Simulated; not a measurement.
# Polarity and tunnelling in TaN/SiC/NbB2, part 4 of 6

Aim: does the conductance of TaN/SiC/NbB2 change when the barrier's polarity is reversed? The lower electrode is TaN rock salt(111), the upper one NbB2 AlB2(0001); the barrier is SiC wurtzite(0001) (whole bilayers). In the first transport cell, after relaxation, the nearest pair of electrode and barrier is Ta–C at 2.15 Å, along the normal, at the lower face and Nb–C at 2.67 Å, along the normal, at the upper one. All share a net of side 3.125 Å, which strains the lower electrode by +0.0 %, the upper one by +0.5 % and the barrier by +1.1 %, against typed lattice constants near PBE's. The first steps treat the bulk electrodes alone.

PBE DFT, plane waves, PAW files (the session's first sound run).

So far, transmission at the Fermi level (a spin, zone mean): step 5 (the open system: T(E), polarity C face on the lower …) 0.0146. Also channels of the lower lead: step 5 1.88.

**6. Conductance on a fine mesh, polarity C face on the lower electrode, gap between the electrodes 12.38 Å**

Level of this step: PBE DFT, plane waves, PAW files; ballistic transmission by layer matching between semi-infinite leads.

The conductance needs T(E) within ten thermal energies of the Fermi level, on steps under 1.5 kT, and a finer mesh (30×30), since the current can rest on few wavevectors.

File input.yaml:

```yaml
crystal:
  lattice:
    - [3.125, 0.0, 0.0]
    - [-1.5625, 2.7063293868, 0.0]
    - [0.0, 0.0, 67.3769018436]
  atoms:
    - { symbol: Ta, position: [0.33333333, 0.66666667, 0.1038931712] }
    - { symbol: "N", position: [0.66666667, 0.33333333, 0.1227877109] }
    - { symbol: Ta, position: [0.0, 0.0, 0.1416822505] }
    - { symbol: "N", position: [0.33333333, 0.66666667, 0.1605767901] }
    - { symbol: Ta, position: [0.66666667, 0.33333333, 0.1794713297] }
    - { symbol: "N", position: [0.0, 0.0, 0.1983658694] }
    - { symbol: Ta, position: [0.33333333, 0.66666667, 0.217260409] }
    - { symbol: "N", position: [0.66666667, 0.33333333, 0.2361549486] }
    - { symbol: Ta, position: [0.0, 0.0, 0.2550494883] }
    - { symbol: "N", position: [0.33333333, 0.66666667, 0.2739440279] }
    - { symbol: Ta, position: [0.66666667, 0.33333333, 0.2928385675] }
    - { symbol: "N", position: [0.0, 0.0, 0.3117331071] }
    - { symbol: Ta, position: [0.33333333, 0.66666667, 0.3306276468] }
    - { symbol: "N", position: [0.66666667, 0.33333333, 0.3495221864] }
    - { symbol: Ta, position: [0.0, 0.0, 0.369261845] }
    - { symbol: C, position: [0.0, 0.0, 0.4012276138] }
    - { symbol: Si, position: [0.33333333, 0.66666667, 0.4092930233] }
    - { symbol: C, position: [0.33333333, 0.66666667, 0.4383903837] }
    - { symbol: Si, position: [0.0, 0.0, 0.4469304883] }
    - { symbol: C, position: [0.0, 0.0, 0.4758643057] }
    - { symbol: Si, position: [0.33333333, 0.66666667, 0.4844328933] }
    - { symbol: C, position: [0.33333333, 0.66666667, 0.5132831988] }
    - { symbol: Si, position: [0.0, 0.0, 0.5221832437] }
    - { symbol: Nb, position: [0.33333333, 0.66666667, 0.5529458132] }
    - { symbol: B, position: [0.66666667, 0.33333333, 0.5761615997] }
    - { symbol: B, position: [0.0, 0.0, 0.5761615997] }
    - { symbol: Nb, position: [0.33333333, 0.66666667, 0.6007727711] }
    - { symbol: B, position: [0.66666667, 0.33333333, 0.6253839426] }
    - { symbol: B, position: [0.0, 0.0, 0.6253839426] }
    - { symbol: Nb, position: [0.33333333, 0.66666667, 0.6499951141] }
    - { symbol: B, position: [0.66666667, 0.33333333, 0.6746062856] }
    - { symbol: B, position: [0.0, 0.0, 0.6746062856] }
    - { symbol: Nb, position: [0.33333333, 0.66666667, 0.699217457] }
    - { symbol: B, position: [0.66666667, 0.33333333, 0.7238286285] }
    - { symbol: B, position: [0.0, 0.0, 0.7238286285] }
    - { symbol: Nb, position: [0.33333333, 0.66666667, 0.7484398] }
    - { symbol: B, position: [0.66666667, 0.33333333, 0.7730509714] }
    - { symbol: B, position: [0.0, 0.0, 0.7730509714] }
    - { symbol: Nb, position: [0.33333333, 0.66666667, 0.7976621429] }
    - { symbol: B, position: [0.66666667, 0.33333333, 0.8222733144] }
    - { symbol: B, position: [0.0, 0.0, 0.8222733144] }
    - { symbol: Nb, position: [0.33333333, 0.66666667, 0.8468844858] }
    - { symbol: B, position: [0.66666667, 0.33333333, 0.8714956573] }
    - { symbol: B, position: [0.0, 0.0, 0.8714956573] }
    - { symbol: Nb, position: [0.33333333, 0.66666667, 0.8961068288] }
kpoints:
  mp_grid: { grid: [12, 12, 1] }
scf:
  occupations: { method: fermi_dirac, width: 0.1 }
  max_iter: 150
hamiltonian:
  xc: pbe
output:
  transmission:
    kmesh: [30, 30]
    e_range: [-0.26, 0.27]
    de: 0.0375
    leads: [[6, 8], [33, 36]]
```

On the command line:

```sh
$ dft run input.yaml --threads 4 --pin off --max-ram 10240MiB --backend cpu --events-out ev --progress --plain --runs-dir out
```

Numbers of over 12 decimals in the logs are rounded to 6 here.

The log of the run:

```text
[...]
Crystal: 45 atoms, lattice volume = 569.825 Å³
Basis set: ecut = 420 eV, 11037 PW (Γ)
Bands: 204, of which v1, the nominal top of the filled ones, is band 159 counted from 1 (158 counted from 0)
Symmetry: 6 space group operations
[...]
k-points: 19 of 144 (time reversal used)
[...]
SCF iter   1: F=—  HF=-124320.249778 eV  |F-HF|=—  |Δ(HF+E_count)|=         —  Δρ=1.01e-2  dr2=2.10e2  ethr=1.77e-3  ⟨swp⟩=8.2  Hψ=19351  notcnv=0  defer=15
[...]
SCF iter  10: F=-124319.775709 eV  HF=-124319.775709 eV  |F-HF|=3.61e-9  |Δ(HF+E_count)|=   7.77e-9  Δρ=1.09e-6  dr2=1.27e-8  ethr=3.15e-11  ⟨swp⟩=13.8  Hψ=12575  notcnv=0
SCF 1 converged in 10 iterations: F = -124319.775709 eV  dr2 = 1.27e-8
[...]
transmission: 504 of 5005 steps passed
transmission: 1003 of 5005 steps passed
[...]
transmission: 5005 of 5005 steps passed
SCF converged after 10 iterations
Free energy (F): -124319.775709 eV
[...]
Internal energy: -124319.234184 eV  (E = F + TS)
E sigma→0 (E₀):  -124319.504946 eV
Entropy (-TS):   -0.541525 eV (-12.034 meV/atom)
Fermi energy:    13.854045 eV
[...]
--- Band table (eV; the first three rows and the last of 19) ---
  k-point 0: bands = [... 155 lower, 12.8388, 12.8635, 12.8635, 12.9050, 13.0571, 13.1507, 13.1507, 13.3496, ... 41 higher]
  k-point 1: bands = [... 155 lower, 12.8849, 12.9089, 13.0372, 13.0669, 13.1454, 13.1762, 13.2568, 13.3461, ... 41 higher]
  k-point 2: bands = [... 155 lower, 13.1694, 13.2125, 13.3246, 13.3723, 13.5003, 13.5785, 13.5851, 13.6795, ... 41 higher]
  k-point 18: bands = [... 155 lower, 13.6196, 13.9622, 14.0814, 14.0873, 14.3213, 14.3631, 14.4957, 14.5909, ... 41 higher]
--- Transmission ---
  basis      : 73 plane waves across, 55 finite elements along
  points     : 91, standing for a mesh of 30 x 30
  filling    : by the input's occupations and mesh, since the crystals that have channels conduct as metals do. If one of these is a semiconductor, that mesh has misplaced its level
[...]
filled         : 15.1 meV under the level at which it is neutral
    channels       : 1.846667e0 a spin
    conductance    : 1.6785e15 S/m² at 300 K; may be off by some 0.0 % by where its bands' edges are placed, 3.3 % from the k-mesh, 0.0 % from the distance to neutral
    slowest decay  : 0.0251 /Å at (0.3333, 0.3333)
[...]
filled         : 7.8 meV under the level at which it is neutral
    channels       : 1.345556e0 a spin
[...]
slowest decay  : 0.0337 /Å at (0.3333, 0.3333)
  junction   : crystal 0 to crystal 1, 17.06 to 46.86 Å
    transmission   : 9.380330e-3 a spin
    conductance    : 7.4560e12 S/m² at 300 K (6.9031e12 on every other point, 7.4950e12 on every other energy)
    error estimate : 0.5 % from the energy spacing and 0.1 % from band edges of the leads and from resonances (wavevectors taken as independent; lower de), 21.6 % from the k-mesh, 48.4 % from the steps of its leads' Hamiltonians or their offsets (lay more layers), 0.2 % from the distance to neutral
    resistance     : 1.3342e-1 Ω µm² beyond half of each lead's own
```

The job ended after 3.7 min (4 threads of Arm Neoverse V2, shared host; peak memory 3.5 GiB).

This step gave:

* transmission at the Fermi level (a spin, zone mean): 0.009380
* channels of the lower lead: 1.847
* channels of the upper lead: 1.346
* ballistic conductance of the lower lead: 1.68e15 S/m²
* ballistic conductance of the upper lead: 1.23e15 S/m²
* junction conductance: 7.46e12 S/m²
* error estimates by source, in the log's order: 0.5, 0.1, 21.6, 48.4, 0.2 %
* resistance-area product beyond the leads: 0.1334 Ω um²

One spin. Transmission, zone mean against energy, zero at the Fermi level:

```
energy (eV)  transmission, zone mean
     -0.260                  0.00640
     -0.223                  0.00602
     -0.185                  0.00763
     -0.147                  0.00741
     -0.110                  0.00883
     -0.072                  0.00833
     -0.035                  0.00721
      0.003                  0.00938
      0.040                  0.00748
      0.077                  0.00774
      0.115                  0.00625
      0.152                  0.00646
      0.190                  0.00488
      0.228                  0.00452
      0.265                  0.00530
```

One spin. Open channels, zone mean against energy, zero at the Fermi level:

```
energy (eV)  lower lead  upper lead
     -0.260        1.83        1.15
     -0.223        1.84        1.16
     -0.185        1.87        1.23
     -0.147        1.83        1.25
     -0.110        1.88        1.31
     -0.072        1.81        1.32
     -0.035        1.83        1.33
      0.003        1.85        1.35
      0.040        1.85        1.37
      0.077        1.81        1.38
      0.115        1.82        1.40
      0.152        1.88        1.46
      0.190        1.86        1.43
      0.228        1.86        1.52
      0.265        1.87        1.56
```

Transmission over k1 and k2. At 0.0025 eV from the Fermi level; zeros and values more than six decades under the largest are shown at that floor.

log10 of the mean of each cell; the least values stand at a floor. Values, 12 rows by 16 columns:
```
-3.7 -4.2 -2.3 -2.2 -2.2 -2.3 -2.2 -3.0 -6.5 -3.7 -1.2 -1.3 -1.9 -1.9 -1.1 -1.5
-1.7 -2.6 -3.5 -3.2 -2.7 -3.2 -2.8 -3.1 -6.5 -2.5 -1.4 -1.5 -2.1 -2.5 -1.8 -1.4
-1.9 -2.4 -3.0 -2.6 -2.5 -2.8 -2.8 -2.5 -2.9 -2.7 -2.5 -1.9 -1.8 -2.1 -2.1 -1.8
-1.7 -2.6 -3.1 -2.6 -2.9 -3.0 -4.1 -3.8 -2.8 -2.7 -2.9 -2.8 -2.1 -1.7 -1.1 -1.1
-2.0 -2.4 -2.9 -2.6 -3.2 -3.7 -2.9 -2.4 -2.9 -3.8 -3.0 -2.7 -2.7 -2.1 -2.1 -2.4
-4.4 -3.2 -3.5 -2.7 -2.9 -3.0 -2.6 -2.3 -2.1 -2.8 -3.0 -2.7 -2.7 -3.4 -3.5 -5.1
-3.7 -3.7 -2.7 -2.9 -2.5 -3.1 -3.6 -2.2 -2.4 -2.2 -3.1 -3.8 -2.6 -2.6 -3.1 -2.7
-1.6 -0.9 -1.4 -2.1 -2.8 -2.9 -3.0 -3.9 -2.8 -3.1 -3.0 -3.5 -2.8 -2.8 -3.0 -2.1
-1.8 -1.8 -1.8 -1.8 -2.0 -2.7 -2.7 -2.5 -2.9 -3.2 -3.3 -2.8 -2.6 -2.6 -3.0 -2.1
-1.7 -1.9 -2.4 -2.1 -1.9 -1.8 -2.3 -2.9 -2.9 -2.5 -2.7 -2.6 -2.5 -3.2 -2.9 -2.1
-1.9 -1.0 -1.7 -2.2 -1.9 -1.0 -2.1 -3.2 -6.5 -2.9 -2.8 -3.0 -2.9 -2.8 -3.5 -2.6
-4.7 -1.6 -1.5 -1.7 -1.8 -1.3 -2.2 -4.7 -6.5 -2.7 -1.8 -1.9 -1.9 -1.7 -2.3 -5.2
```
Columns: k1 (b1) from -0.5 to 0.467; rows upwards: k2 (b2) from -0.5 to 0.467.

G = 7.5e12 S/m² (1/G = 0.134 Ω µm²). The largest error estimate is 48 %, from the leads' potential steps. In the worse lead the potential repeats within 21 meV, which the program lets pass, though it still puts 48 % of error on the junction's conductance through them. By hand, Landauer's formula with T at one energy: G = (e²/h) ΣT / A = 3.874e-5 S × 0.0188 / 8.457 Å² = 8.6e12 S/m², with T summed over both spins. The printed value averages T over the Fermi window and is 0.87 times this.

**7. Relaxation, polarity Si face on the lower electrode**

This step: PBE DFT, plane waves, PAW files.

System of this step: TaN/SiC/NbB2. The cell holds 18 atoms: 2 N, 2 Ta, 4 Si, 4 C, 2 Nb and 4 B. Its edges and angles: a = 3.125 Å, b = 3.125 Å, c = 37.624 Å, α = 90.0°, β = 90.0°, γ = 120.0°. Vacuum lies along c.

The new interface needs a relaxation of its own, since bond lengths at the faces set the dipole and the overlap. A short slab in vacuum serves: only the barrier and the layers next to it are taken over, and later cells can add or drop layers in the barrier's middle. The dipole correction removes the field that unlike faces would set up across the vacuum.

File input.yaml:

```yaml
crystal:
  lattice:
    - [3.125, 0.0, 0.0]
    - [-1.5625, 2.7063293868, 0.0]
    - [0.0, 0.0, 37.6238359874]
  atoms:
    - { symbol: "N", position: [0.0, 0.0, 0.2126311629] }
    - { symbol: Ta, position: [0.33333333, 0.66666667, 0.2465474767] }
    - { symbol: "N", position: [0.66666667, 0.33333333, 0.2804637904] }
    - { symbol: Ta, position: [0.0, 0.0, 0.3143801042] }
    - { symbol: Si, position: [0.33333333, 0.66666667, 0.3733612522] }
    - { symbol: C, position: [0.66666667, 0.33333333, 0.3898046983] }
    - { symbol: Si, position: [0.66666667, 0.33333333, 0.4402045291] }
    - { symbol: C, position: [0.33333333, 0.66666667, 0.4566479752] }
    - { symbol: Si, position: [0.33333333, 0.66666667, 0.5070478059] }
    - { symbol: C, position: [0.66666667, 0.33333333, 0.523491252] }
    - { symbol: Si, position: [0.66666667, 0.33333333, 0.5738910828] }
    - { symbol: C, position: [0.33333333, 0.66666667, 0.5903345289] }
    - { symbol: Nb, position: [0.33333333, 0.66666667, 0.6554528225] }
    - { symbol: B, position: [0.66666667, 0.33333333, 0.6994248274] }
    - { symbol: B, position: [0.0, 0.0, 0.6994248274] }
    - { symbol: Nb, position: [0.33333333, 0.66666667, 0.7433968322] }
    - { symbol: B, position: [0.66666667, 0.33333333, 0.7873688371] }
    - { symbol: B, position: [0.0, 0.0, 0.7873688371] }
kpoints:
  mp_grid: { grid: [8, 8, 1] }
scf:
  occupations: { method: fermi_dirac, width: 0.1 }
  max_iter: 150
hamiltonian:
  xc: pbe
efield:
  axis: 3
  dipole_correction: true
relax:
  f_tol: 0.04
  max_steps: 90
output:
  forces: true
```

The log of the run:

```text
[...]
Crystal: 18 atoms, lattice volume = 318.195 Å³
Basis set: ecut = 420 eV, 6161 PW (Γ), exchange–correlation on 48×48×512 points (8 copies of the dense FFT grid, shifted against one another)
Bands: 71, of which v1, the nominal top of the filled ones, is band 53 counted from 1 (52 counted from 0)
Symmetry: 6 space group operations
[...]
k-points: 10 of 64 (time reversal used)
[...]
SCF iter   1: F=—  HF=-33911.611671 eV  |F-HF|=—  |Δ(HF+E_count)|=         —  Δρ=7.72e-3  dr2=4.67e0  ethr=1.77e-3  p=0.021 e·Å  D=1.20e-2 V/Å  ΔV_dip=-0.45 eV  dr2_dipole=4.67e0  V_vac-E_F(+/−)=6.14/6.58 eV  ⟨swp⟩=8.4  Hψ=3935  notcnv=0  defer=18
[...]
SCF iter   8: F=-33911.469556 eV  HF=-33911.469557 eV  |F-HF|=1.04e-6  |Δ(HF+E_count)|=   4.68e-7  Δρ=1.48e-5  dr2=1.70e-6  ethr=3.77e-8  p=0.062 e·Å  D=3.55e-2 V/Å  ΔV_dip=-1.34 eV  dr2_dipole=2.75e-8  V_vac-E_F(+/−)=6.18/7.51 eV  ⟨swp⟩=5.0  Hψ=2572  notcnv=0
SCF 1 converged in 8 iterations: F = -33911.469556 eV  dr2 = 1.70e-6
[...]
relax step   1: F+E_penalty+E_count = -33911.46955586 eV  Δ(F+E_penalty+E_count) = +0.000e0 eV  max|allowed force component| = 4.945e0 eV/Å  Δτ_max = 0.0000 Å  (8 SCF iters, dr2 threshold 4.00e-5 eV, accepted)
[...]
SCF iter   6: F=-33912.759339 eV  HF=-33912.759408 eV  |F-HF|=6.95e-5  |Δ(HF+E_count)|=   9.88e-6  Δρ=6.82e-5  dr2=6.14e-5  ethr=9.43e-8  p=-0.006 e·Å  D=-3.30e-3 V/Å  ΔV_dip=0.12 eV  dr2_dipole=1.85e-5  V_vac-E_F(+/−)=6.16/6.04 eV  ⟨swp⟩=4.3  Hψ=3159  notcnv=0
SCF 2 converged in 6 iterations: F = -33912.759339 eV  dr2 = 6.14e-5
[...]
relax step   2: F+E_penalty+E_count = -33912.75933896 eV  Δ(F+E_penalty+E_count) = -1.290e0 eV  max|allowed force component| = 9.253e-1 eV/Å  Δτ_max = 0.1950 Å  (6 SCF iters, dr2 threshold 1.00e-4 eV, accepted)
SCF iter   1: F=—  HF=-33913.392104 eV  |F-HF|=—  |Δ(HF+E_count)|=         —  Δρ=1.80e-2  dr2=7.62e0  ethr=3.10e-3  p=-0.006 e·Å  D=-3.30e-3 V/Å  ΔV_dip=0.12 eV  dr2_dipole=2.53e0  V_vac-E_F(+/−)=6.17/6.05 eV  ⟨swp⟩=6.0  Hψ=2414  notcnv=0  defer=17
[...]
SCF iter   7: F=-33912.993175 eV  HF=-33912.993205 eV  |F-HF|=2.99e-5  |Δ(HF+E_count)|=   4.33e-6  Δρ=3.86e-5  dr2=2.39e-5  ethr=5.05e-8  p=-0.021 e·Å  D=-1.20e-2 V/Å  ΔV_dip=0.45 eV  dr2_dipole=8.72e-6  V_vac-E_F(+/−)=6.16/5.71 eV  ⟨swp⟩=4.0  Hψ=2839  notcnv=0
SCF 3 converged in 7 iterations: F = -33912.993175 eV  dr2 = 2.39e-5
relax step   3: F+E_penalty+E_count = -33912.99317513 eV  Δ(F+E_penalty+E_count) = -2.338e-1 eV  max|allowed force component| = 7.613e-1 eV/Å  Δτ_max = 0.1945 Å  (7 SCF iters, dr2 threshold 5.35e-5 eV, accepted)
[...]
relax step   4: F+E_penalty+E_count = -33913.01065662 eV  Δ(F+E_penalty+E_count) = -1.748e-2 eV  max|allowed force component| = 4.080e-1 eV/Å  Δτ_max = 0.0603 Å  (6 SCF iters, dr2 threshold 3.62e-5 eV, accepted)
[...]
relax step   5: F+E_penalty+E_count = -33913.01785081 eV  Δ(F+E_penalty+E_count) = -7.194e-3 eV  max|allowed force component| = 1.217e-1 eV/Å  Δτ_max = 0.0154 Å  (5 SCF iters, dr2 threshold 4.78e-5 eV, accepted)
SCF iter   1: F=—  HF=-33913.019392 eV  |F-HF|=—  |Δ(HF+E_count)|=         —  Δρ=8.33e-4  dr2=4.51e-3  ethr=3.66e-4  p=-0.020 e·Å  D=-1.14e-2 V/Å  ΔV_dip=0.43 eV  dr2_dipole=7.63e-5  V_vac-E_F(+/−)=6.15/5.72 eV  ⟨swp⟩=2.0  Hψ=1040  notcnv=0  defer=37
[...]
SCF iter   7: F=-33913.018884 eV  HF=-33913.018884 eV  |F-HF|=5.32e-8  |Δ(HF+E_count)|=   9.44e-8  Δρ=2.18e-6  dr2=6.28e-8  ethr=9.43e-11  p=-0.019 e·Å  D=-1.08e-2 V/Å  ΔV_dip=0.41 eV  dr2_dipole=9.60e-9  V_vac-E_F(+/−)=6.15/5.74 eV  ⟨swp⟩=3.4  Hψ=2875  notcnv=0
SCF 6 converged in 7 iterations: F = -33913.018884 eV  dr2 = 6.28e-8
relax step   6: F+E_penalty+E_count = -33913.01888389 eV  Δ(F+E_penalty+E_count) = -1.033e-3 eV  max|allowed force component| = 2.104e-2 eV/Å  Δτ_max = 0.0156 Å  (7 SCF iters, accepted)
SCF converged after 7 iterations
Free energy (F): -33913.018884 eV
[...]
Internal energy: -33912.841598 eV  (E = F + TS)
E sigma→0 (E₀):  -33912.930241 eV
Entropy (-TS):   -0.177286 eV (-9.849 meV/atom)
Fermi energy:    6.049078 eV
Dipole field:    D = -0.010946 V/Å  (p = -0.019247 e·Å, saw-weighted, corrected)
Work function:   Φ+ = 6.1525 eV   Φ− = 5.7407 eV
[...]
--- Forces (eV/Å), atoms counted from 1 ---
  atom   1  N      0.00000000    -0.00000000    -0.00117506
  atom   2  Ta     0.00000000    -0.00000000    -0.00127975
  atom   3  N      0.00000000     0.00000000    -0.01448825
  atom   4  Ta     0.00000000    -0.00000000    -0.00094804
  atom   5  Si    -0.00000000     0.00000000     0.02104092
  atom   6  C      0.00000000    -0.00000000    -0.00346737
  atom   7  Si     0.00000000    -0.00000000     0.00145735
  atom   8  C     -0.00000000     0.00000000    -0.00781243
  atom   9  Si    -0.00000000     0.00000000     0.00373193
  atom  10  C      0.00000000    -0.00000000     0.00756047
  atom  11  Si     0.00000000    -0.00000000    -0.00843036
  atom  12  C     -0.00000000     0.00000000     0.00441515
  atom  13  Nb    -0.00000000     0.00000000    -0.00229109
  atom  14  B     -0.00000000     0.00000000    -0.00143477
  atom  15  B      0.00000000    -0.00000000     0.00014763
  atom  16  Nb    -0.00000000     0.00000000     0.00090840
  atom  17  B     -0.00000000     0.00000000     0.00094616
  atom  18  B      0.00000000    -0.00000000     0.00117766
  max |Σ_I F_I| component: 5.86e-5 eV/Å
--- Relaxed structure (6 steps of the walk, 6 accepted, 0 SCFs on fresh bases) ---
  F+E_penalty+E_count = -33913.01888389 eV   max|allowed force component| = 2.104e-2 eV/Å
  atoms:
    - { symbol: N, position: [2.816521222525548e-18, 0, 0.218953] }
    - { symbol: Ta, position: [0.333333, 0.666667, 0.243203] }
    - { symbol: N, position: [0.666667, 0.333333, 0.279173] }
    - { symbol: Ta, position: [-1.0040827833378287e-18, 0, 0.312127] }
    - { symbol: Si, position: [0.333333, 0.666667, 0.375073] }
    - { symbol: C, position: [0.666667, 0.333333, 0.393250] }
    - { symbol: Si, position: [0.666667, 0.333333, 0.444342] }
    - { symbol: C, position: [0.333333, 0.666667, 0.460471] }
    - { symbol: Si, position: [0.333333, 0.666667, 0.511625] }
    - { symbol: C, position: [0.666667, 0.333333, 0.527632] }
    - { symbol: Si, position: [0.666667, 0.333333, 0.579163] }
    - { symbol: C, position: [0.333333, 0.666667, 0.594479] }
    - { symbol: Nb, position: [0.333333, 0.666667, 0.652034] }
    - { symbol: B, position: [0.666667, 0.333333, 0.694146] }
    - { symbol: B, position: [-2.3219365894763346e-18, 0, 0.694214] }
    - { symbol: Nb, position: [0.333333, 0.666667, 0.738496] }
    - { symbol: B, position: [0.666667, 0.333333, 0.781444] }
    - { symbol: B, position: [-2.650865676810433e-18, 0, 0.781419] }
```

Run time: 25 s. Hardware: 4 threads; peak memory 0.92 GiB; 94 s of CPU time.

Relaxation path:

| step | energy less that of the first step (eV) | largest force component (eV/Å) |
| --- | --- | --- |
| 1 | 0.0000 | 4.9446 |
| 2 | -1.2898 | 0.9253 |
| 3 | -1.5236 | 0.7613 |
| 4 | -1.5411 | 0.4080 |
| 5 | -1.5483 | 0.1217 |
| 6 | -1.5493 | 0.0210 |

The run keeps the 6 symmetry operations that it works with, so distortions that break them were not tested.

The atoms that moved most (Å):

```csv
atom,dx,dy,dz,length
N1,0.000,0.000,0.238,0.238
B18,0.000,0.000,-0.224,0.224
B17,0.000,0.000,-0.223,0.223
B14,0.000,0.000,-0.199,0.199
Si11,0.000,0.000,0.198,0.198
B15,0.000,0.000,-0.196,0.196
Nb16,0.000,0.000,-0.184,0.184
Si9,0.000,0.000,0.172,0.172
```

Numbers from this step:

* free energy: -33913.0189 eV
* Fermi energy: 6.049 eV
* work function, upper face: 6.153 eV
* work function, lower face: 5.741 eV
* dipole moment: -0.01925 e·Å
* dipole field: -0.01095 V/Å

The largest force component on a free atom ends at 0.021 eV/Å. The work functions of the outer faces are 5.74 and 6.15 eV.

(Part 4 of 6 ends here.)

[Logs are printed without paths, hosts, clocks, repeated set-up lines and the standing remarks that a program may print on its own settings, such as how far it seeks lower states.]

[Hosts, paths, dates, database ids (printed as entryN), source tags and the programs' standing remarks are cut or masked in the printed files.]
